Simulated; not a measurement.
**Lattice dynamics of TlCl (model cell, started as zinc blende)**

Wanted: phonon frequencies of TlCl (model cell, started as zinc blende) and what follows from them.

Main program and level: unnamed code; DFT PBEsol, scalar-relativistic, plane waves, PAW.

Most raw output is cut from this account.

The structure was built from a prototype and need not be the compound's stable phase.

## 1. Set-up

It takes space group F-43m (No. 216, cubic). Conventional cell: a = 7.185 Å, b = 7.185 Å, c = 7.185 Å, α = 90.00°, β = 90.00°, γ = 90.00°. Nearest to Tl lie 4 Cl at 3.11 Å. Nearest to Cl lie 4 Tl at 3.11 Å. Farther neighbours and most contacts between anions are not listed.

## 2. Bringing the structure to rest

The cell and atoms are relaxed, since residual forces and stress would shift the frequencies.

Input file input.yaml:

```yaml
crystal:
  lattice:
    - [0.0, 3.59274, 3.59274]
    - [3.59274, 0.0, 3.59274]
    - [3.59274, 3.59274, 0.0]
  atoms:
    - { symbol: Tl, position: [0.0, 0.0, 0.0] }
    - { symbol: Cl, position: [0.25, 0.25, 0.25] }
kpoints:
  mp_grid: { grid: [6, 6, 6] }
hamiltonian:
  xc: pbesol
scf:
  occupations: { method: gaussian, width: 0.02 }
output:
  forces: true
  stress: true
  eigenvalues: true
  write_density: true
  write_potential: true
  elf: true
  volumetric_format: npy
relax:
  adjacent_minimum: "off"
  f_tol: 0.005
  max_steps: 80
  cell: { stress_tol: 0.05 }
```

Run with:

```sh
> dft run input.yaml --threads 4 --pin off --max-ram 7168MiB --backend cpu --events-out ev --progress --plain --runs-dir out
```

Wall time 7.9 s (4 threads of Arm Neoverse N1, shared host); peak memory 0.38 GiB.

Step by step:

```csv
step,energy less that of the first step (eV),largest force component (eV/Å),pressure (GPa),volume (Å³)
1,0.0000,0.0000,-0.85,92.75
2,-0.0127,0.0000,-0.45,89.69
3,-0.0171,0.0000,0.07,86.44
4,-0.0171,0.0000,0.00,86.81
5*,-0.0167,0.0000,0.00,86.81
```

Relaxation steps marked * repeat the geometry before them on a plane-wave basis chosen anew for their cell, so energy and pressure can jump there.

Forces are held to the 24 operations that the run works with; a distortion that breaks them can't arise in this run.

```csv
"conventional cell, symmetrised",before,after,change
a (Å),7.185,7.029,-2.2 %
b (Å),7.185,7.029,-2.2 %
c (Å),7.185,7.029,-2.2 %
volume (Å³/atom),46.37,43.40,-6.4 %
```

The relaxed structure:

```
Tl Cl
1.0
     0.00000    3.51435    3.51435
     3.51435    0.00000    3.51435
     3.51435    3.51435    0.00000
Tl Cl
1 1
Direct
  0.00000 0.00000 0.00000
  0.25000 0.25000 0.25000
```

This step gave:

```
pressure           : 0.001662 GPa
gap on the k-mesh  : 3.090 eV
volume per atom    : 43.40 Å³
direct gap on mesh : 3.163 eV
```

Valence density in the ac plane of a cell with a along [110], b along [-110] and c along [001] of the cube at fractional y = 0.000, with atoms of Tl and Cl within 0.2 Å of it. It is the smooth field of the valence electrons, not physical close to the nuclei.

Values in e/Å³, 10 rows by 16 columns, each cell a mean:
```
4.0 1.0 0.2 0.2 0.2 0.1 0.6 3.1 4.0 1.0 0.2 0.2 0.2 0.1 0.6 3.1
0.5 0.2 0.4 1.1 1.3 0.5 0.2 0.4 0.5 0.2 0.4 1.1 1.3 0.5 0.2 0.4
0.0 0.1 0.6 1.4 1.1 0.9 0.1 0.0 0.0 0.1 0.6 1.4 1.1 0.9 0.1 0.0
0.0 0.0 0.2 0.9 1.0 0.4 0.1 0.0 0.0 0.0 0.2 0.9 1.0 0.4 0.1 0.0
0.0 0.0 0.0 0.1 0.1 0.0 0.0 0.0 0.0 0.0 0.0 0.1 0.1 0.0 0.0 0.0
0.0 0.0 0.0 0.0 0.0 0.0 0.0 0.0 0.0 0.0 0.0 0.0 0.0 0.0 0.0 0.0
0.0 0.0 0.0 0.0 0.0 0.0 0.0 0.0 0.0 0.0 0.0 0.0 0.0 0.0 0.0 0.0
0.1 0.0 0.0 0.0 0.0 0.0 0.0 0.1 0.1 0.0 0.0 0.0 0.0 0.0 0.0 0.1
0.9 0.3 0.0 0.0 0.0 0.0 0.2 0.7 0.9 0.3 0.0 0.0 0.0 0.0 0.2 0.7
5.2 1.2 0.1 0.0 0.0 0.1 0.7 4.0 5.2 1.2 0.1 0.0 0.0 0.1 0.7 4.0
```
Columns run along a (9.9 Å), rows up along c (7.0 Å), edges of the conventional cell, whose origin can differ from the input's. Atoms in or near the plane, at fractional coordinates: Tl at (0.50, 0.00), Tl at (0.00, 0.00), Cl at (0.75, 0.75), Cl at (0.25, 0.75).

ELF in the ac plane of a cell with a along [110], b along [-110] and c along [001] of the cube at fractional y = 0.000, with atoms of Tl and Cl within 0.2 Å of it. It is the smooth field of the valence electrons, not physical close to the nuclei.

Ten even steps from '0' (0.00) to '9' (0.86), each cell a mean:
```
0243124531243002431245312430
3442268873134334422688731343
4422599997323444225999973234
3213898899621332138988996213
1016996489830110169964898301
0026998799840000269987998400
0025899999730000258999997300
0013688987520000136889875200
0001245543200000012455432000
0000011110000000000111100000
0000000000000000000000000000
0000000000000000000000000000
0000000000000000000000000000
0000000000000000000000000000
2211000000012222110000000122
4433100000234444331000002344
4544200001345445442000013454
1354300001454213543000014542
0144200101343001442001013430
```
Columns run along a (9.9 Å), rows up along c (7.0 Å), edges of the conventional cell, whose origin can differ from the input's. Atoms in or near the plane, at fractional coordinates: Tl at (0.50, 0.00), Tl at (0.00, 0.00), Cl at (0.75, 0.75), Cl at (0.25, 0.75).

Electrostatic potential energy in the ac plane of a cell with a along [110], b along [-110] and c along [001] of the cube at fractional y = 0.000, with atoms of Tl and Cl within 0.2 Å of it. With pseudopotentials it is smooth inside the atoms' cores, unlike the true potential.

Ten even steps from '_' (-44 eV) to '@' (7 eV), each cell a mean:
```
____--%%@@@@@@@@@@@@%%**..______--%%@@@@@@@@@@@@%%**..__
..::**%%@@@@@@@@@@@@@@##==....::**%%@@@@@@@@@@@@@@##==..
**##%%@@@@%%++++**%%@@@@%%****##%%@@@@%%++++**%%@@@@%%**
%%@@@@@@%%==____::##@@@@@@@@%%@@@@@@%%==____::##@@@@@@@@
@@@@@@@@%%::______++@@@@@@@@@@@@@@@@%%::______++@@@@@@@@
@@@@@@@@%%==____::##@@@@@@@@@@@@@@@@%%==____::##@@@@@@@@
@@@@@@@@@@%%++==**@@@@@@@@@@@@@@@@@@@@%%++==**@@@@@@@@@@
@@@@@@@@@@@@@@@@@@@@@@@@@@@@@@@@@@@@@@@@@@@@@@@@@@@@@@@@
@@@@@@@@@@@@@@@@@@@@@@@@@@@@@@@@@@@@@@@@@@@@@@@@@@@@@@@@
@@@@@@@@@@@@@@@@@@@@@@@@@@@@@@@@@@@@@@@@@@@@@@@@@@@@@@@@
@@@@@@@@@@@@@@@@@@@@@@@@@@@@@@@@@@@@@@@@@@@@@@@@@@@@@@@@
@@@@@@@@@@@@@@@@@@@@@@@@@@@@@@@@@@@@@@@@@@@@@@@@@@@@@@@@
@@@@@@@@@@@@@@@@@@@@@@@@@@@@@@@@@@@@@@@@@@@@@@@@@@@@@@@@
@@@@@@@@@@@@@@@@@@@@@@@@@@@@@@@@@@@@@@@@@@@@@@@@@@@@@@@@
@@@@@@@@@@@@@@@@@@@@@@@@@@@@@@@@@@@@@@@@@@@@@@@@@@@@@@@@
%%%%@@@@@@@@@@@@@@@@@@@@%%%%%%%%@@@@@@@@@@@@@@@@@@@@%%%%
--++##@@@@@@@@@@@@@@@@%%**==--++##@@@@@@@@@@@@@@@@%%**==
__..++%%@@@@@@@@@@@@@@##::____..++%%@@@@@@@@@@@@@@##::__
..__--##@@@@@@@@@@@@%%++____..__--##@@@@@@@@@@@@%%++____
```
Columns run along a (9.9 Å; values clipped at the 3rd and 97th percentile), rows up along c (7.0 Å), edges of the conventional cell, whose origin can differ from the input's. Atoms in or near the plane, at fractional coordinates: Tl at (0.50, 0.00), Tl at (0.00, 0.00), Cl at (0.75, 0.75), Cl at (0.25, 0.75).

In this step the volume went from 46.37 to 43.40 Å³/atom.

## 3. Relaxing to small forces for the phonons

Phonons need a cell at rest on their own settings, so the relaxation is repeated with tight tolerances on forces and stress, using the mesh and the filling of the phonon run that follows.

Input file input.yaml:

```yaml
crystal:
  lattice:
    - [0.0, 3.5143545405, 3.5143545405]
    - [3.5143545405, 0.0, 3.5143545405]
    - [3.5143545405, 3.5143545405, 0.0]
  atoms:
    - { symbol: Tl, position: [0.0, 0.0, 0.0] }
    - { symbol: Cl, position: [0.25, 0.25, 0.25] }
kpoints:
  mp_grid: { grid: [8, 8, 8] }
hamiltonian:
  xc: pbesol
scf:
  occupations: { method: fixed }
output:
  forces: true
  stress: true
  eigenvalues: true
relax:
  adjacent_minimum: "off"
  f_tol: 0.001
  max_steps: 60
  cell: { stress_tol: 0.01 }
```

It took 5.6 s on 4 threads; peak memory 0.39 GiB.

Little changed from the start: no atom moved by 0.005 Å and no cell edge by 0.1 %.

This step gave:

| Item | Value |
| --- | --- |
| pressure | 0.001667 GPa |
| gap on the k-mesh | 3.067 eV |

The forces vanish by symmetry and the pressure is 0.002 GPa, within the tolerances set. The cell now holds 43.40 Å³/atom.

## 4. Linear response at the zone centre

The zone centre comes first: it holds the modes that light can see, as far as symmetry allows. The response to a homogeneous field gives the Born charges and the dielectric tensor, and its change with displacement the Raman tensors.

input.yaml, the sections that differ from step 3:

```yaml
output:
  eigenvalues: true
phonons:
  method: dfpt
  dielectric: true
  rigid_motions: translations
  raman: true
# crystal, kpoints, hamiltonian, scf: as in step 3
# relax: removed
```

Run time: 8.3 min. Hardware: 4 threads; peak memory 0.9 GiB; 9.5 min of CPU time.

This step gave:

* sum-rule residual before enforcement: 2.14e-5 eV/Å²
* miss of the charge sum rule: 3.05e-6 e
* point group: -43m
* highest optical mode at the zone centre (no LO-TO term): 107.0 cm⁻¹
* lowest optical zone-centre mode: 107.0 cm⁻¹
* mean high-frequency dielectric constant: 3.080
* largest Born charge (third of the trace): 1.482 e
* mean static dielectric constant: 6.680
* top of the zone-centre spectrum with the field: 157.6 cm⁻¹

Without the LO-TO term. Patterns of degenerate modes are one choice out of their space. The modes at Γ (shares of kinetic energy by element, %):

```csv
mode,frequency (cm⁻¹),symmetry,Tl %,Cl %
1,0.0,acoustic,85,15
2,0.0,acoustic,85,15
3,0.0,acoustic,85,15
4,107.0,T2,15,85
5,107.0,T2,15,85
6,107.0,T2,15,85
```

Displacements in mode 4 (107.0 cm⁻¹), the largest set to 1:
```
Tl1  0.00  0.00 -0.17
Cl2  0.00  0.00  1.00
```

Optical modes at the zone centre, without and with the macroscopic field of the longitudinal modes; each column is sorted by frequency, so a row need not hold one and the same mode. Modes with and without the field, by row:

```csv
rank among optical modes,no field (cm⁻¹),"q along (1, 0, 0) (cm⁻¹)"
1,107,107
2,107,107
3,107,157.6
```

Born charge (rows field, columns displacement) (e), principal values of the symmetric part by kind of site:

```csv
atom,atoms with these values,low,middle,high,mean
Tl1,1,1.48,1.48,1.48,1.48
Cl2,1,-1.48,-1.48,-1.48,-1.48
```

In full for Cl2:

```
-1.48  0.00  0.00
 0.00 -1.48  0.00
 0.00  0.00 -1.48
```

High-frequency dielectric tensor:

```
3.08 0.00 0.00
0.00 3.08 0.00
0.00 0.00 3.08
```

Static dielectric tensor (ions relaxed, fixed cell):

```
6.68 0.00 0.00
0.00 6.68 0.00
0.00 0.00 6.68
```

Transverse modes. Infrared lines, with heights relative to the strongest:

```csv
position (cm⁻¹),label,relative intensity
107,T2,100
```

Activity x (w_L - w)^4 (n + 1)/w, 532 nm, 300 K; modes without the macroscopic field alone. Lines of the Raman spectrum (strongest = 100):

```csv
position (cm⁻¹),label,relative intensity
107,T2,100
```

Static second-order susceptibility (pm/V), twice the coefficient d of second-harmonic generation. Second order susceptibility, by row:

```csv
field along,xx,yy,zz,yz,xz,xy
x,0,0,0,22.26,0,0
y,0,0,0,0,22.26,0
z,0,0,0,0,0,22.26
```

Before it was imposed, the acoustic sum rule was missed by 2.1e-5 eV/Å² and the charge sum rule by 3.1e-6 e. Small misses are needed for a sound result but don't prove that mesh and cutoff are converged. The lowest optical mode is real, 107 cm⁻¹.

## 5. Phonons on a q mesh

Stability and thermal properties need the whole zone. Linear response on a 2×2×2 q mesh gives force constants as far as a supercell of that size would, and the tensors from the zone-centre run are typed in so that the long-range dipole term is interpolated apart.

input.yaml, the sections that differ from step 4:

```yaml
phonons:
  method: dfpt
  qmesh: [2, 2, 2]
  temperatures: { t_max: 1000, t_step: 50 }
  qpath:
    path:
      - [[0.0, 0.0, 0.0], [-0.5, -0.5, 0.0], [-0.375, -0.375, 0.25]]
      - [[-0.375, 0.0, 0.375], [0.0, 0.0, 0.0], [0.0, 0.0, 0.5], [-0.5, -0.25, 0.25], [-0.5, -0.5, 0.0]]
    npoints: 10
  non_analytic_term:
    high_frequency_dielectric_tensor: [[3.0799, 0.0, 0.0], [0.0, 3.0799, 0.0], [0.0, 0.0, 3.0799]]
    born_effective_charges:
      - { species: Tl, tensor: [[1.4822, 0.0, 0.0], [0.0, 1.4822, 0.0], [0.0, 0.0, 1.4822]] }
      - { species: Cl, tensor: [[-1.4822, 0.0, 0.0], [0.0, -1.4822, 0.0], [0.0, 0.0, -1.4822]] }
    source: "zone-centre run at this cell"
# crystal, kpoints, hamiltonian, scf, output: as in step 4
```

Elapsed: 67 s, on 4 threads; peak memory 0.74 GiB.

Numbers from this step:

```
sum-rule residual before enforcement                    : 1.75e-5 eV/Å²
lowest frequency on the path                            : -5.813 cm⁻¹
highest frequency on the path or at a solved wavevector : 157.6 cm⁻¹
lowest mode on the q mesh (acoustic modes at Γ apart)   : -5.81 cm⁻¹
```

Frequencies (cm⁻¹) solved at each irreducible wavevector; negative means imaginary. Frequencies by wavevector, by row:

```csv
q in reciprocal lattice units,star,mode 1,mode 2,mode 3,mode 4,mode 5,mode 6
0 0 0,1,0,0,0,107,107,107
0 0 -0.5,4,6.9,6.9,60,95.9,95.9,129.6
0 -0.5 -0.5,3,-5.8,-5.8,62.7,76.9,76.9,142.4
```

Interpolated from a 2×2×2 q mesh, with the LO-TO term (at Γ the limit along the path; where Γ stands inside the path, tables give the limit on arrival). Phonon branches along the path, in cm⁻¹:

```csv
point,branch 1,branch 2,branch 3,branch 4,branch 5,branch 6
Γ,0,0,0,107,107,158
halfway,2,2,46,93,93,150
X,-6,-6,63,77,77,142
halfway,-2,22,60,79,82,138
U,7,38,55,83,93,126
jump to K,7,38,55,83,93,126
halfway,9,29,40,99,101,138
Γ,0,0,0,107,107,158
halfway,6,6,44,102,102,144
L,7,7,60,96,96,130
halfway,12,34,55,90,104,119
W,23,34,54,83,109,113
halfway,15,25,58,80,86,134
X,-6,-6,63,77,77,142
```

Tetrahedra on a 16×16×16 mesh, mean over bins of 2 cm-1. Interpolated from a 2×2×2 q mesh. The phonon density of states by wavenumber; read off at these points:

wavenumber (cm⁻¹), phonon density of states (1/cm⁻¹/cell) and a bar:
```
     -5.0      0.001 
      1.0      0.011 ##
      7.0      0.117 #########################
      9.0      0.128 ###########################
     11.0      0.094 ####################
     17.0      0.042 #########
     23.0      0.031 #######
     29.0      0.037 ########
     35.0      0.049 ##########
     37.0      0.052 ###########
     39.0      0.037 ########
     45.0      0.018 ####
     51.0      0.055 ############
     53.0      0.120 ##########################
     57.0      0.051 ###########
     63.0      0.001 
     67.0      0.000 
     73.0      0.000 
     79.0      0.018 ####
     85.0      0.060 #############
     89.0      0.064 ##############
     95.0      0.085 ##################
     99.0      0.141 ##############################
    101.0      0.103 ######################
    107.0      0.022 #####
    113.0      0.002 
    117.0      0.023 #####
    123.0      0.031 #######
    129.0      0.037 ########
    135.0      0.029 ######
    141.0      0.027 ######
    145.0      0.018 ####
    151.0      0.010 ##
    157.0      0.001
```

Phonopy on the run's constants, 15x15x15 mesh, Gaussian sigma 2.0 cm-1. Interpolated from a 2×2×2 q mesh. The partial phonon density of states by wavenumber; read off at these points; values in 1/cm⁻¹/cell:

```csv
wavenumber (cm⁻¹),Cl,Tl
-15.0,0,0
-10.0,4.0e-5,8.7e-5
-5.0,0.0011,0.00242
0.0,0.0028,0.0103
5.0,0.0129,0.0503
9.2,0.0241,0.0870
10.0,0.0233,0.0832
15.0,0.0117,0.0387
20.0,0.00738,0.0284
25.0,0.00566,0.0261
30.0,0.00573,0.0327
35.0,0.00573,0.0388
40.0,0.00400,0.0299
45.0,0.00243,0.0194
50.0,0.00378,0.0469
53.9,0.00435,0.0848
55.0,0.00377,0.0786
60.0,7.3e-4,0.0216
65.0,1.6e-5,9.6e-4
70.0,0,0
75.0,0.00143,7.0e-4
80.0,0.0189,0.00874
85.0,0.0413,0.0160
90.0,0.0518,0.0151
95.0,0.0699,0.0165
98.6,0.0919,0.0194
100.0,0.0903,0.0180
105.0,0.0401,0.00565
110.0,0.00704,5.3e-4
115.0,0.0153,8.5e-4
120.0,0.0245,9.9e-4
125.0,0.0318,0.0011
129.3,0.0343,0.00128
130.0,0.0337,0.00126
135.0,0.0281,0.00129
140.0,0.0251,0.00134
145.0,0.0169,0.00138
150.0,0.00980,0.00117
155.0,0.00442,6.6e-4
160.0,2.7e-4,4.7e-5
165.0,0,0
```

Second derivatives of the energy by pair, one row for each kind of neighbour of each atom listed. Each entry sums the pair over the periodic images of the supercell that the q mesh stands for, and in a polar crystal it holds the long-range dipole part too. Force constants by pair, by row:

```csv
atom,neighbour,distance (Å),third of the trace (eV/Å²),along the pair's line (eV/Å²)
Tl1,itself,0,1.845,–
Tl1,Cl,3.044,-0.2928,-0.8104
Tl1,Tl,4.97,-0.0868,-0.4765
Tl1,Cl,5.828,-0.0252,-0.0609
Tl1,Tl,7.029,-0.0523,-0.0523
Cl2,itself,0,1.297,–
Cl2,Tl,3.044,-0.2928,-0.8104
Cl2,Cl,4.97,0.0063,-0.3676
Cl2,Tl,5.828,-0.0252,-0.0609
Cl2,Cl,7.029,-0.063,-0.063
```

Symmetry leaves 3 wavevectors to solve. The lowest mode among them, the acoustic zeros apart, lies at q = (0, -0.5, -0.5) and is slightly imaginary, 5.8i cm⁻¹, too near zero to call.

## 6. Another isotope, element Cl, natural mass 35.45 amu

An isotope changes the mass and not the force constants, so no new electronic calculation is needed; the shifts show which modes move this element.

The same force constants with the mass of Cl changed from 35.450 to 36.966 u (phonopy, no LO-TO term). Both lists are sorted by frequency; levels can cross, so a row need not hold one and the same mode. Modes under 3 cm⁻¹ are left out. Isotope shifts, by row:

```csv
q,rank,natural mass (cm⁻¹),changed mass (cm⁻¹)
0 0 0,4,107,105.1
0 0 0,5,107,105.1
0 0 0,6,107,105.1
0 0 -0.5,1,6.87,6.84
0 0 -0.5,2,6.87,6.84
0 0 -0.5,3,59.98,59.94
0 0 -0.5,4,95.89,94.3
0 0 -0.5,5,95.89,94.3
0 0 -0.5,6,129.6,127
0 -0.5 -0.5,1,-5.81,-5.77
0 -0.5 -0.5,2,-5.81,-5.77
0 -0.5 -0.5,3,62.73,62.73
0 -0.5 -0.5,4,76.87,75.82
0 -0.5 -0.5,5,76.87,75.82
0 -0.5 -0.5,6,142.4,139.4
```

A mode of this element alone would shift by -2.07 %. The highest zone-centre frequency without the field goes from 107.0 to 105.1 cm⁻¹ (-1.8 %). The product of the frequency ratios over all optical modes at Γ is 0.948; the product rule, (m/m′)^(3k/2) (M′/M)^(3/2) with k = 1 such atoms and M the mass of the cell, gives 0.948.

## 7. Another isotope, element Tl, natural mass 204.38 amu

The same for Tl, from 204.38 to 202.97 u.

A mode of this element alone would shift by +0.35 %. The highest zone-centre frequency without the field goes from 107.0 to 107.1 cm⁻¹ (+0.0 %). The product of the frequency ratios over all optical modes at Γ is 1.001; the product rule, (m/m′)^(3k/2) (M′/M)^(3/2) with k = 1 such atoms and M the mass of the cell, gives 1.002.

## 8. Summary of results

| Quantity | Value |
| --- | --- |
| space group after relaxation (within 0.01 Å) | F-43m |
| volume per atom | 43.4 Å³ |
| gap on the k-mesh | 3.07 eV |
| highest optical mode at the zone centre (no LO-TO term) | 107 cm⁻¹ |
| top of the zone-centre spectrum with the field | 158 cm⁻¹ |
| lowest optical zone-centre mode | 107 cm⁻¹ |
| mean high-frequency dielectric constant | 3.08 |
| mean static dielectric constant | 6.68 |
| largest Born charge (third of the trace) | 1.48 e |
| lowest mode on the q mesh (acoustic modes at Γ apart) | -5.8 cm⁻¹ |
| highest frequency on the path or at a solved wavevector | 158 cm⁻¹ |
| imaginary modes on the 2×2×2 q mesh | one or more, weakly |

**Reading.** No mode is clearly imaginary at the 3 irreducible wavevectors solved, but the lowest, 5.8i cm⁻¹, is too near zero to call. Without the field, the optical modes at Γ form one degenerate level at 107 cm⁻¹. The highest mode in this list at Γ, 107.0 cm⁻¹, is mostly motion of Cl (85 % of the kinetic energy). With the macroscopic field of the longitudinal modes the top of the zone-centre spectrum lies at 158 cm⁻¹, against 107 cm⁻¹ without it. Lattice motion raises the mean dielectric constant from 3.080 to 6.680. The strongest infrared line is at 107 cm⁻¹. Averaged over orientations, the strongest Raman line at 532 nm and 300 K is at 107 cm⁻¹, among the modes without the field; their longitudinal partners can be Raman active too. The program warns that the interpolation holds no quadrupole term, so branches close to Γ can be off in this crystal. Spin-orbit coupling is left out, which can matter for the heavy elements here. The starting cell was built on a prototype and not taken from a measurement, so the phase need not exist. These are harmonic frequencies at zero temperature: anharmonic shifts, linewidths and thermal expansion are left out.

[Logs are printed without paths, hosts, clocks, repeated set-up lines and the standing remarks that a program may print on its own settings, such as how far it seeks lower states.]

[Hosts, paths, dates, database ids (printed as entryN), source tags and the programs' standing remarks are cut or masked in the printed files.]
